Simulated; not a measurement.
# Relaxing random alloy of the monolayer 2H MoS2-MoSe2 line, x = 0.76 (75 atoms)

Wanted: the relaxed structure of random alloy of the monolayer 2H MoS2-MoSe2 line, x = 0.76 (75 atoms) and its electronic structure.

Main program and level: unnamed code; Kohn-Sham DFT, PBE, PAW (set soft_2, large core), plane waves.

## 1. Starting point

The cell holds 75 atoms: 25 Mo, 12 S and 38 Se. Cell: a = 16.425 Å, b = 16.425 Å, c = 18.500 Å, α = 90.0°, β = 90.0°, γ = 120.0°. It derives from MoS2 (monolayer 2H MoS2-MoSe2) and MoSe2, repeated 5×5×1. Monolayer 2H MoS2-MoSe2: 75 atoms, 38 of 50 S sites given to Se at random, cell and internal coordinates interpolated linearly between the end members (Vegard's rule); not relaxed, displaced by a Gaussian of 0.02 Å. Lattice constants are starting values near those of PBE. Vacuum lies along c.

Before any run, some limits are plain. The host structure and its lattice constant were typed by rule, without a check against the phase diagram. Only the Γ point is sampled in the main run, in a cell whose shortest periodic width is 14 Å.

## 2. Single point at the start

A single point comes first, to see the forces before anything moves.

input.yaml reads:

```yaml
crystal:
  lattice:
    - [16.425, 0.0, 0.0]
    - [-8.2125, 14.22447, 0.0]
    - [0.0, 0.0, 18.5]
  atoms:
    - { symbol: Mo, position: [0.00155, 0.99914, 0.49943] }
    - { symbol: S, position: [0.13264, 0.06788, 0.58636] }
    - { symbol: Se, position: [0.13492, 0.0656, 0.41149] }
    - { symbol: Mo, position: [0.00072, 0.20206, 0.49777] }
    - { symbol: Se, position: [0.13267, 0.26613, 0.59008] }
    - { symbol: S, position: [0.13187, 0.26642, 0.4102] }
    - { symbol: Mo, position: [0.00046, 0.40082, 0.49881] }
    - { symbol: S, position: [0.13536, 0.46793, 0.58939] }
    - { symbol: Se, position: [0.13395, 0.46571, 0.41102] }
    - { symbol: Mo, position: [0.99867, 0.59962, 0.50057] }
    - { symbol: S, position: [0.13221, 0.66611, 0.58811] }
    - { symbol: Se, position: [0.13183, 0.66572, 0.41113] }
    - { symbol: Mo, position: [0.9988, 0.80033, 0.50179] }
    - { symbol: Se, position: [0.1341, 0.8664, 0.58789] }
    - { symbol: Se, position: [0.13361, 0.86905, 0.4112] }
    - { symbol: Mo, position: [0.19936, 0.00027, 0.50227] }
    - { symbol: Se, position: [0.33391, 0.06753, 0.58918] }
    - { symbol: Se, position: [0.3321, 0.06506, 0.41077] }
    - { symbol: Mo, position: [0.20016, 0.20082, 0.50091] }
    - { symbol: Se, position: [0.33467, 0.26707, 0.58981] }
    - { symbol: Se, position: [0.3333, 0.26843, 0.4117] }
    - { symbol: Mo, position: [0.19998, 0.40069, 0.49992] }
    - { symbol: Se, position: [0.33578, 0.4688, 0.59121] }
    - { symbol: S, position: [0.33062, 0.46464, 0.4106] }
    - { symbol: Mo, position: [0.20081, 0.60123, 0.50034] }
    - { symbol: Se, position: [0.33066, 0.66624, 0.58975] }
    - { symbol: Se, position: [0.33415, 0.66774, 0.41091] }
    - { symbol: Mo, position: [0.19989, 0.80026, 0.50044] }
    - { symbol: Se, position: [0.33366, 0.86683, 0.58813] }
    - { symbol: Se, position: [0.33388, 0.86684, 0.41237] }
    - { symbol: Mo, position: [0.40159, 0.00026, 0.49959] }
    - { symbol: Se, position: [0.53285, 0.06726, 0.58893] }
    - { symbol: Se, position: [0.53295, 0.06673, 0.41048] }
    - { symbol: Mo, position: [0.40054, 0.19937, 0.50132] }
    - { symbol: Se, position: [0.53424, 0.2675, 0.58767] }
    - { symbol: Se, position: [0.53406, 0.26771, 0.41012] }
    - { symbol: Mo, position: [0.3997, 0.40005, 0.49852] }
    - { symbol: S, position: [0.53431, 0.46786, 0.58792] }
    - { symbol: S, position: [0.53284, 0.46482, 0.41111] }
    - { symbol: Mo, position: [0.39882, 0.60158, 0.50044] }
    - { symbol: S, position: [0.53276, 0.66558, 0.59023] }
    - { symbol: Se, position: [0.53442, 0.66405, 0.41249] }
    - { symbol: Mo, position: [0.40222, 0.80048, 0.4987] }
    - { symbol: Se, position: [0.53426, 0.86641, 0.5882] }
    - { symbol: S, position: [0.53222, 0.86744, 0.41201] }
    - { symbol: Mo, position: [0.59961, 0.00073, 0.49876] }
    - { symbol: S, position: [0.73434, 0.06673, 0.58865] }
    - { symbol: Se, position: [0.73382, 0.06789, 0.41196] }
    - { symbol: Mo, position: [0.60074, 0.20019, 0.50008] }
    - { symbol: Se, position: [0.73425, 0.26699, 0.58959] }
    - { symbol: Se, position: [0.73124, 0.26324, 0.41227] }
    - { symbol: Mo, position: [0.60297, 0.40062, 0.49989] }
    - { symbol: S, position: [0.73308, 0.4665, 0.58887] }
    - { symbol: Se, position: [0.7316, 0.46594, 0.41007] }
    - { symbol: Mo, position: [0.60009, 0.59958, 0.50054] }
    - { symbol: Se, position: [0.73381, 0.66805, 0.58908] }
    - { symbol: Se, position: [0.73467, 0.664, 0.41045] }
    - { symbol: Mo, position: [0.60288, 0.80355, 0.49973] }
    - { symbol: Se, position: [0.73323, 0.86635, 0.59029] }
    - { symbol: Se, position: [0.73346, 0.86762, 0.4108] }
    - { symbol: Mo, position: [0.79867, 0.00044, 0.50054] }
    - { symbol: Se, position: [0.93483, 0.06651, 0.58818] }
    - { symbol: S, position: [0.93419, 0.06701, 0.41145] }
    - { symbol: Mo, position: [0.80073, 0.20163, 0.5004] }
    - { symbol: Se, position: [0.93643, 0.26823, 0.58956] }
    - { symbol: Se, position: [0.93178, 0.26751, 0.4116] }
    - { symbol: Mo, position: [0.80172, 0.40147, 0.49957] }
    - { symbol: Se, position: [0.93394, 0.46588, 0.59096] }
    - { symbol: Se, position: [0.93047, 0.46419, 0.40936] }
    - { symbol: Mo, position: [0.79813, 0.59843, 0.50211] }
    - { symbol: Se, position: [0.93199, 0.66478, 0.59006] }
    - { symbol: Se, position: [0.93175, 0.66493, 0.4121] }
    - { symbol: Mo, position: [0.80045, 0.79939, 0.50152] }
    - { symbol: Se, position: [0.93463, 0.86894, 0.58939] }
    - { symbol: Se, position: [0.93531, 0.86682, 0.40983] }
kpoints:
  mp_grid: { grid: [1, 1, 1] }
hamiltonian:
  xc: pbe
  pseudopotentials: { kind: paw, core: large }
scf:
  occupations: { method: fermi_dirac, width: 0.025 }
output:
  forces: true
```

Started as:

```console
dft run input.yaml --threads 6 --pin off --max-ram 102400MiB --backend cuda --events-out ev --progress --plain --runs-dir out
```

Numbers of over 12 decimals in the logs are rounded to 6 here.

The program printed:

```text
Engine: dft, x86_64-unknown-linux-gnu
Pseudopotentials: kind: paw
Pseudopotential: Mo, paw, valence charge 14, recommended cutoff 420 eV (normal), Mo.paw
Pseudopotential: S, paw, valence charge 6, recommended cutoff 420 eV (normal), S.paw
Pseudopotential: Se, paw, valence charge 6, recommended cutoff 420 eV (normal), Se.paw#standard-large-core
[... 5 lines on functional and potentials left out ...]
device memory: the entry about to start is reckoned to put 7.1 GiB on a device that reports 70.2 GiB free
GPU FFT provider: cuFFT
GPU libraries: cuBLAS 13.8.2, cuFFT 12.4.0, cuSOLVER 12.3.4
Crystal: 75 atoms, lattice volume = 4322.283 Å³
Basis set: ecut = 420 eV, 84589 PW (Γ), exchange–correlation on 240×240×250 points (8 copies of the dense FFT grid, shifted against one another)
Bands: 400, of which v1, the nominal top of the filled ones, is band 325 counted from 1 (324 counted from 0)
Symmetry: 1 space group operations
Space group: P1 (ITA 1), of the structure as read, at distance tolerance 1.6e-4 Å
k-points: 1
[... 7 lines on functional and potentials left out ...]
Initial density: superposition of atomic densities (neutral atoms: chi_scale 0, normalization atom)
Initial wavefunctions: pseudopotential atomic-orbital guess
GPU buffer pool allocated for 1800000 grid points (all kernels)
GPU transforms: local potential and band sums: pruned to the plane-wave sphere, on 120×120×125
Functional: x = pbe(κ = 0.804, μ = 0.219515), c = pbe(β = 0.066725)
SCF iter   1: F=—  HF=-232778.797664 eV  |F-HF|=—  |Δ(HF+E_count)|=         —  Δρ=4.44e-2  dr2=1.30e2  ethr=3.10e-3  ⟨swp⟩=8.0  Hψ=2029  notcnv=0  defer=8
preconditioner: auto → Resta (q_TF=auto, 1.990 Å⁻¹)  ε∞=3.2  [insulator: Δε(μ)=1.836 eV  Ē_g=8.049 eV  σ=0.025 eV  W_gap=1.00  n_scr=562 (ndim 8)  ℏωp=12.0 eV  f_vac=0.610  D(μ)=0.00/eV (n_scr^D=0)  ε∞_Penn≈3.2  vacuum switching on, ρ_ref=4.7e-3 e/Å³]
SCF iter   2: F=—  HF=-232765.231199 eV  |F-HF|=—  |Δ(HF+E_count)|=    1.36e1  Δρ=2.91e-2  dr2=1.24e2  ethr=3.10e-3  ⟨swp⟩=4.0  Hψ=865  notcnv=0  defer=66
SCF iter   3: F=—  HF=-232751.596328 eV  |F-HF|=—  |Δ(HF+E_count)|=    1.36e1  Δρ=1.24e-2  dr2=7.34e0  ethr=3.10e-3  ⟨swp⟩=5.0  Hψ=981  notcnv=0  defer=28
automatic band count: iteration 3 solves 377 bands in place of 400: the levels show a gap, and the empty bands left out lie too high to hold charge; the band table lists the bands solved (type scf.n_extra_bands for more)
SCF iter   4: F=—  HF=-232751.107624 eV  |F-HF|=—  |Δ(HF+E_count)|=   4.89e-1  Δρ=9.21e-3  dr2=1.40e1  ethr=1.13e-3  ⟨swp⟩=5.0  Hψ=1135  notcnv=0  defer=42
SCF iter   5: F=—  HF=-232749.994217 eV  |F-HF|=—  |Δ(HF+E_count)|=    1.11e0  Δρ=2.75e-3  dr2=4.31e-1  ethr=1.13e-3  ⟨swp⟩=4.0  Hψ=989  notcnv=0  defer=28
SCF iter   6: F=—  HF=-232749.953118 eV  |F-HF|=—  |Δ(HF+E_count)|=   4.11e-2  Δρ=1.58e-3  dr2=2.92e-1  ethr=6.63e-5  ⟨swp⟩=5.0  Hψ=931  notcnv=0  defer=28
SCF iter   7: F=—  HF=-232749.933859 eV  |F-HF|=—  |Δ(HF+E_count)|=   1.93e-2  Δρ=9.43e-4  dr2=9.08e-2  ethr=4.49e-5  ⟨swp⟩=4.0  Hψ=517  notcnv=0  defer=28
SCF iter   8: F=—  HF=-232749.925010 eV  |F-HF|=—  |Δ(HF+E_count)|=   8.85e-3  Δρ=2.19e-4  dr2=2.88e-3  ethr=1.40e-5  ⟨swp⟩=3.0  Hψ=537  notcnv=0  defer=28
SCF iter   9: F=—  HF=-232749.924331 eV  |F-HF|=—  |Δ(HF+E_count)|=   6.79e-4  Δρ=1.81e-4  dr2=3.07e-3  ethr=4.43e-7  ⟨swp⟩=3.0  Hψ=779  notcnv=0  defer=28
SCF iter  10: F=—  HF=-232749.925099 eV  |F-HF|=—  |Δ(HF+E_count)|=   7.68e-4  Δρ=1.24e-4  dr2=2.22e-3  ethr=4.43e-7  ⟨swp⟩=2.0  Hψ=535  notcnv=0  defer=28
SCF iter  11: F=—  HF=-232749.925452 eV  |F-HF|=—  |Δ(HF+E_count)|=   3.53e-4  Δρ=4.81e-5  dr2=2.43e-4  ethr=3.42e-7  ⟨swp⟩=2.0  Hψ=511  notcnv=0  defer=28
SCF iter  12: F=—  HF=-232749.924164 eV  |F-HF|=—  |Δ(HF+E_count)|=   1.29e-3  Δρ=1.61e-5  dr2=1.67e-5  ethr=3.73e-8  ⟨swp⟩=3.0  Hψ=657  notcnv=0  defer=28
SCF iter  13: F=—  HF=-232749.921250 eV  |F-HF|=—  |Δ(HF+E_count)|=   2.91e-3  Δρ=9.04e-6  dr2=4.54e-6  ethr=2.56e-9  ⟨swp⟩=2.0  Hψ=602  notcnv=0  defer=28
SCF iter  14: F=—  HF=-232749.921251 eV  |F-HF|=—  |Δ(HF+E_count)|=   1.26e-6  Δρ=7.72e-6  dr2=6.79e-6  ethr=6.98e-10  ⟨swp⟩=3.0  Hψ=562  notcnv=0  defer=28
SCF iter  15: F=—  HF=-232749.921251 eV  |F-HF|=—  |Δ(HF+E_count)|=   2.93e-7  Δρ=3.74e-6  dr2=1.01e-6  ethr=6.98e-10  ⟨swp⟩=3.0  Hψ=640  notcnv=0  defer=28
SCF iter  16: F=—  HF=-232749.921251 eV  |F-HF|=—  |Δ(HF+E_count)|=   5.00e-8  Δρ=1.91e-6  dr2=5.17e-7  ethr=1.56e-10  ⟨swp⟩=3.0  Hψ=527  notcnv=0  defer=28
SCF iter  17: F=-232749.921251 eV  HF=-232749.921251 eV  |F-HF|=3.04e-8  |Δ(HF+E_count)|=   2.81e-8  Δρ=6.99e-7  dr2=5.16e-8  ethr=1.54e-11  ⟨swp⟩=4.0  Hψ=1375  notcnv=0
SCF 1 converged in 17 iterations: F = -232749.921251 eV  dr2 = 5.16e-8
  greatest PAW one-centre occupation: 0.998 electrons in one spin orbital (limit 2), on the Mo atom at site 30 (counted from 0), in its partial waves of l = 0
SCF converged after 17 iterations
Free energy (F): -232749.921251 eV
Harris-Foulkes:  -232749.921251 eV  (|F-HF|=3.04e-8)
Internal energy: -232749.921251 eV  (E = F + TS)
E sigma→0 (E₀):  -232749.921251 eV
Fermi energy:    0.631996 eV
--- Per-component energies (eV) ---
  E_band       = -10583.958490
  E_kinetic    = 16144.429368
  E_local      = -331769.477888  (includes V_loc(G=0)·N_el)
  E_nonlocal   = 5951.858653
  E_hartree    = 156478.718665
  E_xc         = -12993.140627
  E_vxc        = -9883.659846  (∫ρ·V_xc dr)
  E_paw        = -171010.006780  (= ΣΔE_a)
  E_vpaw       = -3984.528268  (= ΣTr[D̂ρ^β])
  E_aug_tail   = 0.001287  (compensation charges beyond the density's cutoff)
  E_ewald      = 104447.696069
  E_smearing   = -0.000000  (= −TS)
  E_closure    = 0.000000  (closes the sum)
  Σ components = -232749.921251   (vs F -232749.921251, Δ=0.00e0)
--- Forces (eV/Å), atoms counted from 1 ---
  atom   1  Mo    -0.50762445     0.96845661    -0.22914899
  atom   2  S      0.13395568    -0.04808126    -0.80119171
  atom   3  Se    -0.20954195     0.38262198    -0.56958903
  atom   4  Mo     0.82052529    -0.77284062    -0.44055431
  atom   5  Se    -0.12006123     0.24343153     0.12159322
  atom   6  S      0.25043637     0.16205611     1.63231557
  atom   7  Mo     0.54853564     0.49357505     1.28402873
  atom   8  S     -0.12759659    -0.06890663    -1.72531969
  atom   9  Se    -0.04757702     0.32537470    -0.57085083
  atom  10  Mo     0.90818036    -0.19239414     0.51295516
  atom  11  S      0.05314870     0.07726883    -1.36327379
  atom  12  Se     0.04124231     0.15210720    -0.44661104
  atom  13  Mo     0.43156485    -0.26947255    -0.66056434
  atom  14  Se    -0.18218156    -0.05348163     1.23076654
[...]
atom  74  Se    -0.02130901    -0.14156579     0.85148409
  atom  75  Se    -0.35305331    -0.13596926    -0.21591293
  max |Σ_I F_I| component: 2.64e-5 eV/Å
```

Run time: 5.6 s. Hardware: 1 × NVIDIA H100 80GB HBM3 with 6 threads of AMD EPYC 7R13 (Zen 3), shared host; peak memory 1.8 GiB.

That memory is the host's; the program planned up to 7.1 GiB on the GPU.

The program notes that potentials were chosen by core size.

Read from the output:

* free energy: -232749.9213 eV
* free energy per atom: -3103.3323 eV/atom
* SCF cycles: 17
* r.m.s. force component: 0.5883 eV/Å
* longest force: 1.866 eV/Å
* Fermi energy: 0.632 eV

The r.m.s. force component of 0.59 eV/Å sets the starting point.

Length of the force by element:

```
element  coordination  atoms  mean length of the force (eV/Å)  spread  least  most
     Mo           all     25                             1.06   0.415  0.216  1.77
      S           all     12                             1.48   0.274  0.814  1.87
     Se           all     38                            0.640   0.257  0.132  1.25
```

## 3. Relaxation

The atoms are relaxed in the fixed cell, aiming at the force tolerance of the input.

input.yaml, as its differences from that of step 2:

```diff
@@ -16 +16,4 @@
   forces: true
+relax:
+  f_tol: 0.04
+  max_steps: 150
```

The program printed:

```text
[...]
GPU FFT provider: cuFFT
GPU libraries: cuBLAS 13.8.2, cuFFT 12.4.0, cuSOLVER 12.3.4
Crystal: 75 atoms, lattice volume = 4322.283 Å³
Basis set: ecut = 420 eV, 84589 PW (Γ), exchange–correlation on 240×240×250 points (8 copies of the dense FFT grid, shifted against one another)
Bands: 400, of which v1, the nominal top of the filled ones, is band 325 counted from 1 (324 counted from 0)
Symmetry: 1 space group operations
[...]
k-points: 1
[...]
GPU buffer pool allocated for 1800000 grid points (all kernels)
[...]
SCF iter   1: F=—  HF=-232778.797708 eV  |F-HF|=—  |Δ(HF+E_count)|=         —  Δρ=4.44e-2  dr2=1.30e2  ethr=3.10e-3  ⟨swp⟩=8.0  Hψ=2029  notcnv=0  defer=8
[...]
SCF iter  12: F=-232749.921239 eV  HF=-232749.921250 eV  |F-HF|=1.09e-5  |Δ(HF+E_count)|=   5.60e-6  Δρ=1.66e-5  dr2=2.18e-5  ethr=6.15e-9  ⟨swp⟩=3.0  Hψ=1588  notcnv=0
SCF 1 converged in 12 iterations: F = -232749.921239 eV  dr2 = 2.18e-5
[...]
relax step   1: F+E_penalty+E_count = -232749.92123890 eV  Δ(F+E_penalty+E_count) = +0.000e0 eV  max|allowed force component| = 1.841e0 eV/Å  Δτ_max = 0.0000 Å  (12 SCF iters, dr2 threshold 4.00e-5 eV, accepted)
[...]
relax step   2: F+E_penalty+E_count = -232751.70659493 eV  Δ(F+E_penalty+E_count) = -1.785e0 eV  max|allowed force component| = 1.067e0 eV/Å  Δτ_max = 0.1997 Å  (8 SCF iters, dr2 threshold 1.00e-4 eV, accepted)
[...]
relax step   3: F+E_penalty+E_count = -232752.25917962 eV  Δ(F+E_penalty+E_count) = -5.526e-1 eV  max|allowed force component| = 7.792e-2 eV/Å  Δτ_max = 0.0796 Å  (7 SCF iters, dr2 threshold 7.11e-5 eV, accepted)
[...]
relax step   4: F+E_penalty+E_count = -232752.26097629 eV  Δ(F+E_penalty+E_count) = -1.797e-3 eV  max|allowed force component| = 1.083e-2 eV/Å  Δτ_max = 0.0067 Å  (8 SCF iters, accepted)
SCF converged after 8 iterations
Free energy (F): -232752.260976 eV
[...]
Internal energy: -232752.260976 eV  (E = F + TS)
E sigma→0 (E₀):  -232752.260976 eV
Fermi energy:    0.653354 eV
[...]
--- Forces (eV/Å), atoms counted from 1 ---
  atom   1  Mo     0.00077996    -0.00180096    -0.00070613
  atom   2  S      0.00129609    -0.00026148    -0.00270622
  atom   3  Se     0.00001010     0.00022788    -0.00025964
  atom   4  Mo     0.00225477     0.00140799     0.00088275
  atom   5  Se     0.00078960    -0.00074139     0.00232766
  atom   6  S     -0.00032039    -0.00164760    -0.00283728
  atom   7  Mo    -0.00039686     0.00026591    -0.00041798
  atom   8  S     -0.00075247     0.00026837     0.00165226
  atom   9  Se     0.00001277     0.00022038     0.00020760
  atom  10  Mo    -0.00180968     0.00048232    -0.00096687
  atom  11  S      0.00045338     0.00103977     0.00065553
  atom  12  Se    -0.00017295    -0.00008020     0.00009919
  atom  13  Mo     0.00006660     0.00012569    -0.00071144
  atom  14  Se    -0.00103583    -0.00067442    -0.00244416
[...]
atom  74  Se    -0.00049745    -0.00028290    -0.00015496
  atom  75  Se     0.00002138    -0.00116941     0.00023988
  max |Σ_I F_I| component: 1.82e-5 eV/Å
--- Relaxed structure (4 steps of the walk, 4 accepted, 0 SCFs on fresh bases) ---
  F+E_penalty+E_count = -232752.26097629 eV   max|allowed force component| = 1.083e-2 eV/Å
  atoms:
    - { symbol: Mo, position: [0.000691844, 1.002166, 0.501635] }
    - { symbol: S, position: [0.133412, 0.066923, 0.582698] }
    - { symbol: Se, position: [0.132580, 0.069236, 0.408764] }
    - { symbol: Mo, position: [0.00142817, 0.199693, 0.502600] }
[...]
- { symbol: Se, position: [0.933154, 0.868821, 0.410033] }
```

Wall time 13 s (1 × NVIDIA H100 80GB HBM3 with 6 threads); peak memory 1.8 GiB; 18 s of CPU time.

That memory is the host's; the program planned up to 7.1 GiB on the GPU.

Relaxation path:

```
step  energy less that of the first step (eV)  largest force component (eV/Å)
   1                                   0.0000                          1.8409
   2                                  -1.7854                          1.0667
   3                                  -2.3379                          0.0779
   4                                  -2.3397                          0.0108
```

The atoms that moved most (Å):

```
atom      dx      dy      dz  length
  S6   0.027   0.013   0.201   0.203
 S24   0.036   0.015   0.183   0.187
 S63  -0.006   0.014   0.169   0.170
 S53  -0.006   0.003  -0.156   0.156
 S11   0.022  -0.008  -0.151   0.152
 S41   0.008   0.000  -0.152   0.152
  S8  -0.029  -0.002  -0.146   0.149
 S45   0.037  -0.016   0.140   0.145
```

The relaxation changed the energy by -31.2 meV/atom, and atoms moved by 0.081 Å r.m.s., 0.20 Å at most.

## 4. Distances and neighbours after relaxation

Bonds before and after, by the cutoffs listed below:

```
 pair  bonds before  bonds after  mean before (Å)  mean after (Å)  spread before (Å)  spread after (Å)
Se-Mo           114          114            2.514           2.542              0.024             0.004
 Mo-S            36           36            2.507           2.412              0.030             0.004
```

Normalised to the volume that the atoms fill. Pair distribution functions g(r), in bins of 0.2 Å:

```
r (Å)  total  Se-Se  Se-Mo  Se-S  Mo-Mo   Mo-S   S-S
 2.40   1.11   0.00   0.00  0.00   0.00  10.45  0.00
 2.60   3.25   0.00   9.60  0.00   0.00   0.00  0.00
 2.80   0.00   0.00   0.00  0.00   0.00   0.00  0.00
 3.00   0.02   0.00   0.00  0.00   0.00   0.00  0.75
 3.20   2.85   3.24   0.00  6.55   7.70   0.00  4.00
 3.40   1.34   3.12   0.00  0.81   3.70   0.00  0.00
 3.60   0.00   0.00   0.00  0.00   0.00   0.00  0.00
 3.80   0.00   0.00   0.00  0.00   0.00   0.00  0.00
 4.00   0.40   0.00   0.10  0.00   0.00   3.40  0.00
 4.20   1.20   0.00   3.46  0.00   0.00   0.30  0.00
 4.40   0.10   0.00   0.00  0.00   0.00   0.00  3.95
 4.60   0.61   0.68   0.00  2.67   0.00   0.00  0.00
 4.80   0.56   2.15   0.00  0.00   0.00   0.00  0.00
 5.00   0.00   0.00   0.00  0.00   0.00   0.00  0.00
 5.20   1.26   0.00   2.31  0.00   0.00   4.49  0.00
 5.40   0.70   0.00   2.06  0.00   0.00   0.00  0.00
 5.60   0.77   1.00   0.00  1.32   2.40   0.00  1.32
 5.80   0.49   0.86   0.00  0.69   1.40   0.00  0.22
 6.00   0.00   0.00   0.00  0.00   0.00   0.00  0.00
 6.20   0.00   0.00   0.00  0.00   0.00   0.00  0.00
 6.40   0.09   0.05   0.00  0.32   0.00   0.00  1.03
 6.60   1.49   2.77   0.00  2.56   2.84   0.00  1.81
 6.80   0.00   0.00   0.00  0.00   0.00   0.00  0.00
 7.00   1.08   0.00   2.41  0.00   0.00   2.50  0.00
 7.20   0.13   0.00   0.06  0.49   0.00   0.00  1.09
 7.40   0.40   1.11   0.00  0.69   0.00   0.00  0.00
 7.60   0.01   0.00   0.02  0.00   0.00   0.03  0.00
 7.80   0.44   0.00   1.00  0.00   0.00   0.99  0.00
```

Bonds by pair of elements; cutoffs follow the first minimum of g(r), held within bounds set by covalent radii, and pairs that aren't listed don't count as bonded:

```
pair A-B  cutoff (Å)  bonds  mean length (Å)  spread (Å)  shortest (Å)  B about A  A about B
   Se-Mo        3.21    114             2.54       0.004          2.53          3       4.56
    Mo-S        3.03     36             2.41       0.004          2.40       1.44          3
```

How many atoms have how many bonded neighbours:

```
element  mean   3   6
     Mo     6   0  25
      S     3  12   0
     Se     3  38   0
```

Bond angles (no mean is given where the spread exceeds 20°):

```
   angle  count  mean (°)  spread (°)
Se-Mo-Se    215         -           -
 S-Mo-Se    140         -           -
Mo-Se-Mo    114      80.8         0.8
 Mo-S-Mo     36      84.9         0.7
  S-Mo-S     20         -           -
```

Counting bonds as in the table, all Mo atoms have 6, all S atoms have 3 and all Se atoms have 3 bonded neighbours.

(Part 1 of 3 ends here.)

[Logs are printed without paths, hosts, clocks, repeated set-up lines and the standing remarks that a program may print on its own settings, such as how far it seeks lower states.]

[Hosts, paths, dates, database ids (printed as entryN), source tags and the programs' standing remarks are cut or masked in the printed files.]
